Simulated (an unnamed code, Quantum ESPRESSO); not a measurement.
# GaN (P6_3mc): Raman and infrared activity, part 2 of 4

Which lines does GaN (P6_3mc) show in Raman and infrared spectra?

Quantum ESPRESSO 8.0 development, patched; DFT LDA, scalar-relativistic, plane waves, PseudoDojo norm-conserving pseudopotentials.

So far. Step 2 (A probe with smearing): A gap of 2.0 eV opens on this mesh, so the crystal is taken as an insulator; the start stands at -4.7 GPa. Step 4 (Ground state): The cell stands at -0.0047 GPa, close enough for phonons. The relaxed cell has a = 3.150, c = 5.136 Å (conventional setting).

The database entry behind the starting cell differs from later determinations by our own check (about 0.3 % short, ideal inner coordinate), so it need not match the best structure at ambient conditions.

**5. Linear response at Γ**

At q = 0 one unit cell holds all displacements; symmetry groups them into irreducible representations that are solved one by one. The response to a field gives ε∞ and the Born charges, which polar modes need. Third-order response adds the Raman tensors.

File ph.in:

```
phonons
&INPUTPH
  prefix = 'x'
  outdir = './tmp'
  fildyn = 'g.dyn'
  tr2_ph = 1.0d-18
  epsil  = .true.
  lraman = .true.
  elop   = .true.
/
0.000000000000 0.000000000000 0.000000000000
```

Command:

```sh
OMP_NUM_THREADS=1 mpirun -n 16 ph.x -nk 16 -in ph.in > ph.out
```

Log:

```text
[banners, grids, parts of the stress and lines that vanish by symmetry left out]
[banner, memory and clock lines left out]
Program PHONON v.8.0dev

[...]
(   1q-points):
[...]
Exchange-correlation= PW
                           (   1   4   0   0   0   0   0)
[...]
kinetic-energy cut-off    =      84.0000  Ry
     charge density cut-off    =     336.0000  Ry
     convergence threshold     =      1.0E-18
[...]
Exchange-correlation= PW
                           (   1   4   0   0   0   0   0)
[...]
q = (   0.0000000   0.0000000   0.0000000 )
     13 Sym.Ops. (with q -> -q+G )
     G cutoff =  301.6068  (  30999 G-vectors)     FFT grid: ( 36, 36, 60)
     number of k points=    76
[...]
Mode symmetry, C_6v (6mm)  point group:
[...]
Dielectric constant
[...]
End of electric fields calculation
          Dielectric constant in cartesian axis
          (       5.630198761      -0.000000000       0.000000000 )
          (      -0.000000000       5.630198761       0.000000000 )
          (       0.000000000       0.000000000       5.815674229 )
          Effective charges (d Force / dE) in cartesian axis without acoustic sum rule applied (asr)
           atom    1  Ga    Mean Z*:        2.64535
      Ex  (        2.60056        0.00000        0.00000 )
      Ey  (        0.00000        2.60056        0.00000 )
      Ez  (        0.00000        0.00000        2.73495 )
           atom    2  Ga    Mean Z*:        2.64535
      Ex  (        2.60056        0.00000        0.00000 )
      Ey  (        0.00000        2.60056        0.00000 )
      Ez  (        0.00000       -0.00000        2.73495 )
           atom    3  N     Mean Z*:       -2.64607
      Ex  (       -2.60103       -0.00000       -0.00000 )
      Ey  (        0.00000       -2.60103        0.00000 )
      Ez  (        0.00000        0.00000       -2.73615 )
           atom    4  N     Mean Z*:       -2.64607
      Ex  (       -2.60103       -0.00000        0.00000 )
      Ey  (        0.00000       -2.60103       -0.00000 )
      Ez  (        0.00000       -0.00000       -2.73615 )
          Effective charges Sum: Mean:       -0.00143
[...]
Effective charges (d Force / dE) in cartesian axis with asr applied:
           atom    1  Ga    Mean Z*:        2.64571
[...]
atom    2  Ga    Mean Z*:        2.64571
[...]
atom    3  N     Mean Z*:       -2.64571
[...]
atom    4  N     Mean Z*:       -2.64571
[...]
Dielectric constant from finite-differences
          (       5.630146634       0.000000000      -0.000000000 )
          (       0.000000000       5.630146634       0.000000000 )
          (      -0.000000000       0.000000000       5.815527069 )
[...]
(      -0.000000000      -0.000000000      -3.038941630 )
          (      -0.000000000      -0.000000000       0.000000000 )
          (      -3.038941630       0.000000000       0.000000000 )
          (      -0.000000000      -0.000000000       0.000000000 )
          (      -0.000000000       0.000000000      -3.038941630 )
          (       0.000000000      -3.038941630       0.000000000 )
          (      -3.038941630       0.000000000       0.000000000 )
          (       0.000000000      -3.038941630       0.000000000 )
[...]
(      -0.000000000       0.310370448      -0.140291646 )
          (       0.000000000      -0.140291646      -0.000000000 )
          (      -0.222336554       0.000000000       0.000000000 )
          (       0.000000000      -0.222336554       0.000000000 )
          (       0.000000000       0.000000000       0.374009426 )
[...]
Representation #   1 mode #   1
[...]
End of self-consistent calculation
     Convergence has been achieved
     Representation #   2 mode #   2
[...]
End of self-consistent calculation
     Convergence has been achieved
     Representation #   3 mode #   3
[...]
End of self-consistent calculation
     Convergence has been achieved
     Representation #   4 mode #   4
[...]
End of self-consistent calculation
     Convergence has been achieved
     Representation #   5 modes #   5   6
[...]
End of self-consistent calculation
     Convergence has been achieved
     Representation #   6 modes #   7   8
[...]
End of self-consistent calculation
     Convergence has been achieved
     Representation #   7 modes #   9  10
[...]
End of self-consistent calculation
     Convergence has been achieved
     Representation #   8 modes #  11  12
[...]
End of self-consistent calculation
     Convergence has been achieved
[...]
Dielectric constant in cartesian axis
          (       5.630198761      -0.000000000       0.000000000 )
          (      -0.000000000       5.630198761       0.000000000 )
          (       0.000000000       0.000000000       5.815674229 )
          Effective charges (d Force / dE) in cartesian axis without acoustic sum rule applied (asr)
           atom    1  Ga    Mean Z*:        2.64535
      Ex  (        2.60056        0.00000        0.00000 )
      Ey  (        0.00000        2.60056        0.00000 )
      Ez  (        0.00000        0.00000        2.73495 )
           atom    2  Ga    Mean Z*:        2.64535
      Ex  (        2.60056        0.00000        0.00000 )
      Ey  (        0.00000        2.60056        0.00000 )
      Ez  (        0.00000       -0.00000        2.73495 )
           atom    3  N     Mean Z*:       -2.64607
      Ex  (       -2.60103       -0.00000       -0.00000 )
      Ey  (        0.00000       -2.60103        0.00000 )
      Ez  (        0.00000        0.00000       -2.73615 )
           atom    4  N     Mean Z*:       -2.64607
      Ex  (       -2.60103       -0.00000        0.00000 )
      Ey  (        0.00000       -2.60103       -0.00000 )
      Ez  (        0.00000       -0.00000       -2.73615 )
          Effective charges Sum: Mean:       -0.00143
[...]
Effective charges (d Force / dE) in cartesian axis with asr applied:
           atom    1  Ga    Mean Z*:        2.64571
[...]
atom    2  Ga    Mean Z*:        2.64571
[...]
atom    3  N     Mean Z*:       -2.64571
[...]
atom    4  N     Mean Z*:       -2.64571
[...]
q = (    0.000000000   0.000000000   0.000000000 )
[...]
freq (    1) =       0.041937 [THz] =       1.398855 [cm-1]
     freq (    2) =       0.046639 [THz] =       1.555725 [cm-1]
     freq (    3) =       0.046639 [THz] =       1.555725 [cm-1]
     freq (    4) =       4.202963 [THz] =     140.195741 [cm-1]
     freq (    5) =       4.202963 [THz] =     140.195741 [cm-1]
     freq (    6) =      10.081634 [THz] =     336.287120 [cm-1]
     freq (    7) =      16.176295 [THz] =     539.583113 [cm-1]
     freq (    8) =      16.833791 [THz] =     561.514838 [cm-1]
     freq (    9) =      16.833791 [THz] =     561.514838 [cm-1]
     freq (   10) =      17.094808 [THz] =     570.221433 [cm-1]
     freq (   11) =      17.094808 [THz] =     570.221433 [cm-1]
     freq (   12) =      20.990352 [THz] =     700.162765 [cm-1]
[...]
Mode symmetry, C_6v (6mm)  point group:
     freq (   1-   1) =          1.4  [cm-1]   --> A_1             I+R
     freq (   2-   3) =          1.6  [cm-1]   --> E_1             I+R
     freq (   4-   5) =        140.2  [cm-1]   --> E_2             R
     freq (   6-   6) =        336.3  [cm-1]   --> B_1
     freq (   7-   7) =        539.6  [cm-1]   --> A_1             I+R
     freq (   8-   9) =        561.5  [cm-1]   --> E_1             I+R
     freq (  10-  11) =        570.2  [cm-1]   --> E_2             R
     freq (  12-  12) =        700.2  [cm-1]   --> B_1
```

Read from the output:

| Item | Value |
| --- | --- |
| miss of the charge sum rule | 0.002400 e |
| largest acoustic frequency at the zone centre before the sum rule | 1.56 cm⁻¹ |
| highest optical zone-centre mode (no LO-TO term) | 700.2 cm⁻¹ |
| lowest optical zone-centre mode | 140.2 cm⁻¹ |
| mean high-frequency dielectric constant | 5.692 |
| largest Born charge in size (third of the trace) | 2.646 e |

Born charge (rows field, columns displacement), before the sum rule (e), principal values of the symmetric part by kind of site:

| atom | atoms with these values | low | middle | high | mean |
| --- | --- | --- | --- | --- | --- |
| Ga1 | 2 | 2.60 | 2.60 | 2.73 | 2.65 |
| N3 | 2 | -2.74 | -2.60 | -2.60 | -2.65 |

In full for Ga1:

```
2.60 0.00 0.00
0.00 2.60 0.00
0.00 0.00 2.73
```

High-frequency dielectric tensor:

```
5.63 0.00 0.00
0.00 5.63 0.00
0.00 0.00 5.82
```

The acoustic modes at Γ come out as far as 1.6 cm⁻¹ from zero, where they should vanish, a small numerical error; the Born charges miss their sum rule by 0.0024 e, which is good.

**6. Modes with the sum rule**

A rigid shift of the crystal must cost nothing, but grids and finite bases break this; the acoustic sum rule is imposed before the matrix is diagonalised again. With Born charges the intensities follow, and the static dielectric tensor.

File dynmat.in:

```
&INPUT
  fildyn = 'g.dyn'
  asr    = 'crystal'
  fileig = 'dynmat.eig'
  lperm  = .true.
/
```

Command:

```sh
dynmat.x -in dynmat.in > dynmat.out
```

Log:

```text
[banner, memory and clock lines left out]
Program DYNMAT v.8.0dev

     Reading Dynamical Matrix from file g.dyn
     ...Force constants read
     ...epsilon and Z* read
     ...Raman cross sections read
     Acoustic Sum Rule: || Z*(ASR) - Z*(orig)|| =    1.376213E-03
     Acoustic Sum Rule: ||dyn(ASR) - dyn(orig)||=    1.419703E-05
     A direction for q was not specified:TO-LO splitting will be absent

     Polarizability (A^3 units)
     multiply by 0.390014 for Clausius-Mossotti correction (not under assume_isolated = 'mt')
        16.262626   -0.000000    0.000000
        -0.000000   16.262626    0.000000
         0.000000    0.000000   16.914070

     IR activities are in (D/A)^2/amu units
     Raman activities are in A^4/amu units
     multiply Raman by 0.023138 for Clausius-Mossotti correction (not under assume_isolated = 'mt')

# mode   [cm-1]    [THz]      IR          Raman   depol.fact
    1     -0.00   -0.0000    0.0000         0.0000    0.7490
    2     -0.00   -0.0000    0.0000         0.0000    0.0287
    3      0.00    0.0000    0.0000         0.0000    0.2523
    4    140.20    4.2030    0.0000         0.1794    0.7500
    5    140.20    4.2030    0.0000         0.1794    0.7500
    6    336.29   10.0816    0.0000         0.0000    0.7186
    7    539.59   16.1764   29.6039        19.0003    0.7369
    8    561.51   16.8337   26.7590         3.1182    0.7500
    9    561.51   16.8337   26.7590         3.1182    0.7500
   10    570.22   17.0948    0.0000        13.2953    0.7500
   11    570.22   17.0948    0.0000        13.2953    0.7500
   12    700.16   20.9904    0.0000         0.0000    0.7206

Electronic dielectric permittivity tensor (relative, adimensional)
         5.630199   -0.000000    0.000000
        -0.000000    5.630199    0.000000
         0.000000    0.000000    5.815674

 ... with zone-center polar mode contributions
         9.731314    0.000000   -0.000000
         0.000000    9.731314   -0.000000
        -0.000000   -0.000000   10.729064

)
[end of the log left out, with the tail of the file of modes that dynmat.x writes under the same name]
```

Numbers from this step:

```yaml
mean_static_dielectric_constant: 10.06
```

Unit eigenvectors of the mass-weighted matrix after the sum rule; no LO-TO term. Modes at Γ, with each element's share of the kinetic energy:

| mode | frequency (cm⁻¹) | symmetry | Ga % | N % |
| --- | --- | --- | --- | --- |
| 1 | 0.0 | acoustic | 83 | 17 |
| 2 | 0.0 | acoustic | 83 | 17 |
| 3 | 0.0 | acoustic | 83 | 17 |
| 4 | 140.2 | E2 | 88 | 12 |
| 5 | 140.2 | E2 | 88 | 12 |
| 6 | 336.3 | B1 | 100 | 0 |
| 7 | 539.6 | A1 | 17 | 83 |
| 8 | 561.5 | E1 | 17 | 83 |
| 9 | 561.5 | E1 | 17 | 83 |
| 10 | 570.2 | E2 | 12 | 88 |
| 11 | 570.2 | E2 | 12 | 88 |
| 12 | 700.2 | B1 | 0 | 100 |

Displacements in mode 4 (140.2 cm⁻¹), the largest set to 1:
```
Ga1  0.19  1.00  0.00
Ga2 -0.19 -1.00  0.00
N3  -0.16 -0.82  0.00
N4   0.16  0.82  0.00
```

Displacements in mode 8 (561.5 cm⁻¹), the largest set to 1:
```
Ga1  0.13 -0.20  0.00
Ga2  0.13 -0.20  0.00
N3  -0.67  1.00  0.00
N4  -0.67  1.00  0.00
```

Degenerate modes summed, no LO-TO term. Infrared lines, with heights relative to the strongest:

| position (cm⁻¹) | lines merged | label | IR intensity, relative |
| --- | --- | --- | --- |
| 140 | 2 | E2 | 0.0 |
| 336 | 1 | B1 | 0.0 |
| 540 | 1 | A1 | 55 |
| 562 | 2 | E1 | 100 |
| 570 | 2 | E2 | 0.0 |
| 700 | 1 | B1 | 0.0 |

Degenerate modes summed. Raman lines, with heights relative to the strongest:

| position (cm⁻¹) | lines merged | label | Raman activity, relative |
| --- | --- | --- | --- |
| 140 | 2 | E2 | 1.3 |
| 336 | 1 | B1 | 0.0 |
| 540 | 1 | A1 | 71 |
| 562 | 2 | E1 | 23 |
| 570 | 2 | E2 | 100 |
| 700 | 1 | B1 | 0.0 |

Static dielectric tensor (ions relaxed, fixed cell):

```
 9.73  0.00  0.00
 0.00  9.73  0.00
 0.00  0.00 10.73
```

The rule moves no optical mode by more than 0.1 cm⁻¹.

**7. Sum rules set otherwise (asr simple)**

The rule can be imposed in more than one way; the choices should agree where the raw error is small.

File dynmat.in:

```
&INPUT
  fildyn = 'g.dyn'
  asr    = 'simple'
  fileig = 'dynmat.eig'
  lperm  = .true.
/
```

Command:

```sh
dynmat.x -in dynmat.in > dynmat.out
```

Log:

```text
[banner, memory and clock lines left out]
Program DYNMAT v.8.0dev

     Reading Dynamical Matrix from file g.dyn
     ...Force constants read
     ...epsilon and Z* read
     ...Raman cross sections read
     A direction for q was not specified:TO-LO splitting will be absent

     Polarizability (A^3 units)
     multiply by 0.390014 for Clausius-Mossotti correction (not under assume_isolated = 'mt')
        16.262626   -0.000000    0.000000
        -0.000000   16.262626    0.000000
         0.000000    0.000000   16.914070

     IR activities are in (D/A)^2/amu units
     Raman activities are in A^4/amu units
     multiply Raman by 0.023138 for Clausius-Mossotti correction (not under assume_isolated = 'mt')

# mode   [cm-1]    [THz]      IR          Raman   depol.fact
    1     -0.00   -0.0000    0.0000         0.0000    0.0306
    2     -0.00   -0.0000    0.0000         0.0000    0.2309
    3      0.00    0.0000    0.0000         0.0000    0.7364
    4    140.19    4.2027    0.0000         0.1794    0.7500
    5    140.19    4.2027    0.0000         0.1794    0.7500
    6    336.28   10.0815    0.0000         0.0000    0.5524
    7    539.58   16.1763   29.6039        19.0003    0.7369
    8    561.51   16.8336   26.7590         3.1182    0.7500
    9    561.51   16.8336   26.7590         3.1182    0.7500
   10    570.22   17.0946    0.0000        13.2953    0.7500
   11    570.22   17.0946    0.0000        13.2953    0.7500
   12    700.16   20.9903    0.0000         0.0000    0.7309

Electronic dielectric permittivity tensor (relative, adimensional)
         5.630199   -0.000000    0.000000
        -0.000000    5.630199    0.000000
         0.000000    0.000000    5.815674

 ... with zone-center polar mode contributions
         9.731370    0.000000    0.000000
         0.000000    9.731370   -0.000000
         0.000000   -0.000000   10.729123

[end of the log left out, with the tail of the file of modes that dynmat.x writes under the same name]
```

Zone-centre frequencies as printed; negative means imaginary. Modes:

| mode | frequency (cm⁻¹) |
| --- | --- |
| 1 | 0 |
| 2 | 0 |
| 3 | 0 |
| 4 | 140.2 |
| 5 | 140.2 |
| 6 | 336.3 |
| 7 | 539.6 |
| 8 | 561.5 |
| 9 | 561.5 |
| 10 | 570.2 |
| 11 | 570.2 |
| 12 | 700.2 |

Against the first rule no mode moves by more than 0.1 cm⁻¹.

**8. Sum rules set otherwise: a sum rule for molecules or wires on a crystal**

This rule also removes rotations, which suits molecules and not a crystal; it is tried to see the harm.

File dynmat.in:

```
&INPUT
  fildyn = 'g.dyn'
  asr    = 'zero-dim'
  fileig = 'dynmat.eig'
  lperm  = .true.
/
```

Command:

```sh
dynmat.x -in dynmat.in > dynmat.out
```

Log:

```text
[banner, memory and clock lines left out]
Program DYNMAT v.8.0dev

     Reading Dynamical Matrix from file g.dyn
     ...Force constants read
     ...epsilon and Z* read
     ...Raman cross sections read
     Warning: this looks like a crystal, not a molecule in a box: use asr = 'crystal'
     Acoustic Sum Rule: || Z*(ASR) - Z*(orig)|| =    1.376213E-03
     Acoustic Sum Rule: ||dyn(ASR) - dyn(orig)||=    9.416322E-01
     Message from routine dynmat:
     WARNING: the charges keep any dipole. Ignore the strengths of the modes set to zero; with q typed a rigid rotation may get a frequency
     A direction for q was not specified:TO-LO splitting will be absent

     Polarizability (A^3 units)
     multiply by 0.390014 for Clausius-Mossotti correction (not under assume_isolated = 'mt')
        16.262626   -0.000000    0.000000
        -0.000000   16.262626    0.000000
         0.000000    0.000000   16.914070

     IR activities are in (D/A)^2/amu units
     Raman activities are in A^4/amu units
     multiply Raman by 0.023138 for Clausius-Mossotti correction (not under assume_isolated = 'mt')

# mode   [cm-1]    [THz]      IR          Raman   depol.fact
    1     -0.00   -0.0000   15.2626         3.2289    0.7500
    2     -0.00   -0.0000   12.0754         2.6466    0.7500
    3     -0.00   -0.0000    0.2483         4.8338    0.7500
    4     -0.00   -0.0000    0.0647         0.0291    0.7493
    5      0.00    0.0000    0.1576         0.0718    0.7496
    6      0.00    0.0000    3.5998         0.6931    0.7500
    7    162.12    4.8602    1.6038         2.3415    0.7500
    8    194.35    5.8265    0.0000         8.4153    0.7500
    9    382.34   11.4622    3.6917         3.1863    0.7500
   10    539.59   16.1764   29.6039        19.0003    0.7369
   11    564.94   16.9363   16.2152         7.1277    0.7500
   12    688.57   20.6427    0.5990         0.6119    0.7500

Electronic dielectric permittivity tensor (relative, adimensional)
         5.630199   -0.000000    0.000000
        -0.000000    5.630199    0.000000
         0.000000    0.000000    5.815674

 ... with zone-center polar mode contributions
        10.644150   -2.894806   -0.000000
        -2.894806    7.301516    0.000000
        -0.000000    0.000000   10.729064

[end of the log left out, with the tail of the file of modes that dynmat.x writes under the same name]
```

The run ended normally, but on settings that are not sound.

The fault: a sum rule for molecules or wires on a crystal; 3 optical modes are projected out to zero frequency, as if they were rotations, and the static dielectric tensor is spoilt.

For a crystal the rule has to be 'simple' or 'crystal'.

Zone-centre frequencies as printed; negative means imaginary. Modes:

| mode | frequency (cm⁻¹) |
| --- | --- |
| 1 | 0 |
| 2 | 0 |
| 3 | 0 |
| 4 | 0 |
| 5 | 0 |
| 6 | 0 |
| 7 | 162.1 |
| 8 | 194.3 |
| 9 | 382.3 |
| 10 | 539.6 |
| 11 | 564.9 |
| 12 | 688.6 |

**9. Modes along a direction of q (1 0 0)**

A longitudinal polar mode sets up a macroscopic field that stiffens it; the term hangs on the direction from which q goes to zero.

File dynmat.in:

```
&INPUT
  fildyn = 'g.dyn'
  asr    = 'crystal'
  fileig = 'dynmat.eig'
  q(1)   = 1.0
  q(2)   = 0.0
  q(3)   = 0.0
/
```

Command:

```sh
dynmat.x -in dynmat.in > dynmat.out
```

Log:

```text
[banner, memory and clock lines left out]
Program DYNMAT v.8.0dev

     Reading Dynamical Matrix from file g.dyn
     ...Force constants read
     ...epsilon and Z* read
     ...Raman cross sections read
     Acoustic Sum Rule: || Z*(ASR) - Z*(orig)|| =    1.376213E-03
     Acoustic Sum Rule: ||dyn(ASR) - dyn(orig)||=    1.419703E-05

     Polarizability (A^3 units)
     multiply by 0.390014 for Clausius-Mossotti correction (not under assume_isolated = 'mt')
        16.262626   -0.000000    0.000000
        -0.000000   16.262626    0.000000
         0.000000    0.000000   16.914070

     IR activities are in (D/A)^2/amu units
     Raman activities are in A^4/amu units
     multiply Raman by 0.023138 for Clausius-Mossotti correction (not under assume_isolated = 'mt')

# mode   [cm-1]    [THz]      IR          Raman   depol.fact
    1      0.00    0.0000    0.0000         0.0000    0.7497
    2      0.00    0.0000    0.0000         0.0000    0.0166
    3      0.00    0.0000    0.0000         0.0000    0.6952
    4    140.20    4.2030    0.0000         0.1794    0.7500
    5    140.20    4.2030    0.0000         0.1794    0.7500
    6    336.29   10.0816    0.0000         0.0000    0.7230
    7    539.59   16.1764   29.6039        19.0003    0.7369
    8    561.51   16.8337   26.7590         3.1182    0.7500
    9    570.22   17.0948    0.0000        13.2953    0.7500
   10    570.22   17.0948    0.0000        13.2953    0.7500
   11    700.16   20.9904    0.0000         0.0000    0.7331
   12    738.22   22.1312   26.7590         3.1182    0.7500

[end of the log left out, with the tail of the file of modes that dynmat.x writes under the same name]
```

Read from the output:

* highest mode moved by the LO-TO term: 738.2 cm⁻¹

Zone-centre frequencies as printed; negative means imaginary. Modes:

| mode | frequency (cm⁻¹) |
| --- | --- |
| 1 | 0 |
| 2 | 0 |
| 3 | 0 |
| 4 | 140.2 |
| 5 | 140.2 |
| 6 | 336.3 |
| 7 | 539.6 |
| 8 | 561.5 |
| 9 | 570.2 |
| 10 | 570.2 |
| 11 | 700.2 |
| 12 | 738.2 |

The field moves one mode, from 562 to 738 cm⁻¹; the others stay.

(Continued in part 3 of 4.)

[Host names and launcher messages were left out of these logs when they were recorded.]

[Logs are printed without paths, hosts, clocks, repeated set-up lines and the standing remarks that a program may print on its own settings, such as how far it seeks lower states.]

[Hosts, paths, dates, database ids (printed as entryN), source tags and the programs' standing remarks are cut or masked in the printed files.]
